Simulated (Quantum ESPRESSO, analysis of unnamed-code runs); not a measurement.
### SiC (F-43m):H_C (+1), modes by finite differences (Quantum ESPRESSO)

The cell holds 54 atoms: 27 Si, 26 C and 1 H. Cell: a = 9.182 Å, b = 9.182 Å, c = 9.182 Å, α = 60.0°, β = 60.0°, γ = 60.0°. It derives from SiC. Nearest the centre at fractional (0.417, 0.417, 0.417): H28 at 1.70 Å, Si29 at 1.95 Å, Si27 at 1.96 Å, Si33 at 1.97 Å, Si45 at 1.97 Å, C30 at 3.03 Å, C26 at 3.04 Å, C16 at 3.05 Å. The cell carries charge +1.

```
method               : Quantum ESPRESSO plane-wave DFT, LDA, GBRV 1.5 LDA potentials; relaxation of all atoms of a defect supercell at fixed charge in a uniform background (and 2 further levels or steps)
program              : Quantum ESPRESSO 7.5 and analysis of the unnamed code runs 0.2.0
settings of one run  : cutoff 612.256 eV, 114 bands, valence Si: 4.0, H: 1.0, C: 4.0 e, potential kinds Si: us, H: us, C: us, LDA form PZ81
cost                 : 31 runs, 28 min in all on 4 MPI ranks of Arm Neoverse V1, shared host (the runs of this entry)
notes                : The cell carries charge +1 in a uniform background. The program’s warnings: negative rho. Limits: harmonic modes at zero temperature, one cell at the zone centre, and LDA’s own bond lengths, which move frequencies by a few per cent; hydrogen in a bridge or a short hydrogen bond is strongly anharmonic, and modes on the outer displaced atoms depend on the cut.
atoms displaced      : 5
highest modes        : 1822, 1153, 801, 546 cm⁻¹
highest mode lies on : H28, share 1.00
```

The highest mode lies at 1822 cm⁻¹, with a share of 1.00 on H28. In the relaxed cell the nearest neighbours of H28 are Si29 at 1.65 Å, Si27 at 1.65 Å and Si11 at 2.14 Å.

[Logs are printed without paths, hosts, clocks, repeated set-up lines and the standing remarks that a program may print on its own settings, such as how far it seeks lower states.]

[Hosts, paths, dates, database ids (printed as entryN), source tags and the programs' standing remarks are cut or masked in the printed files.]
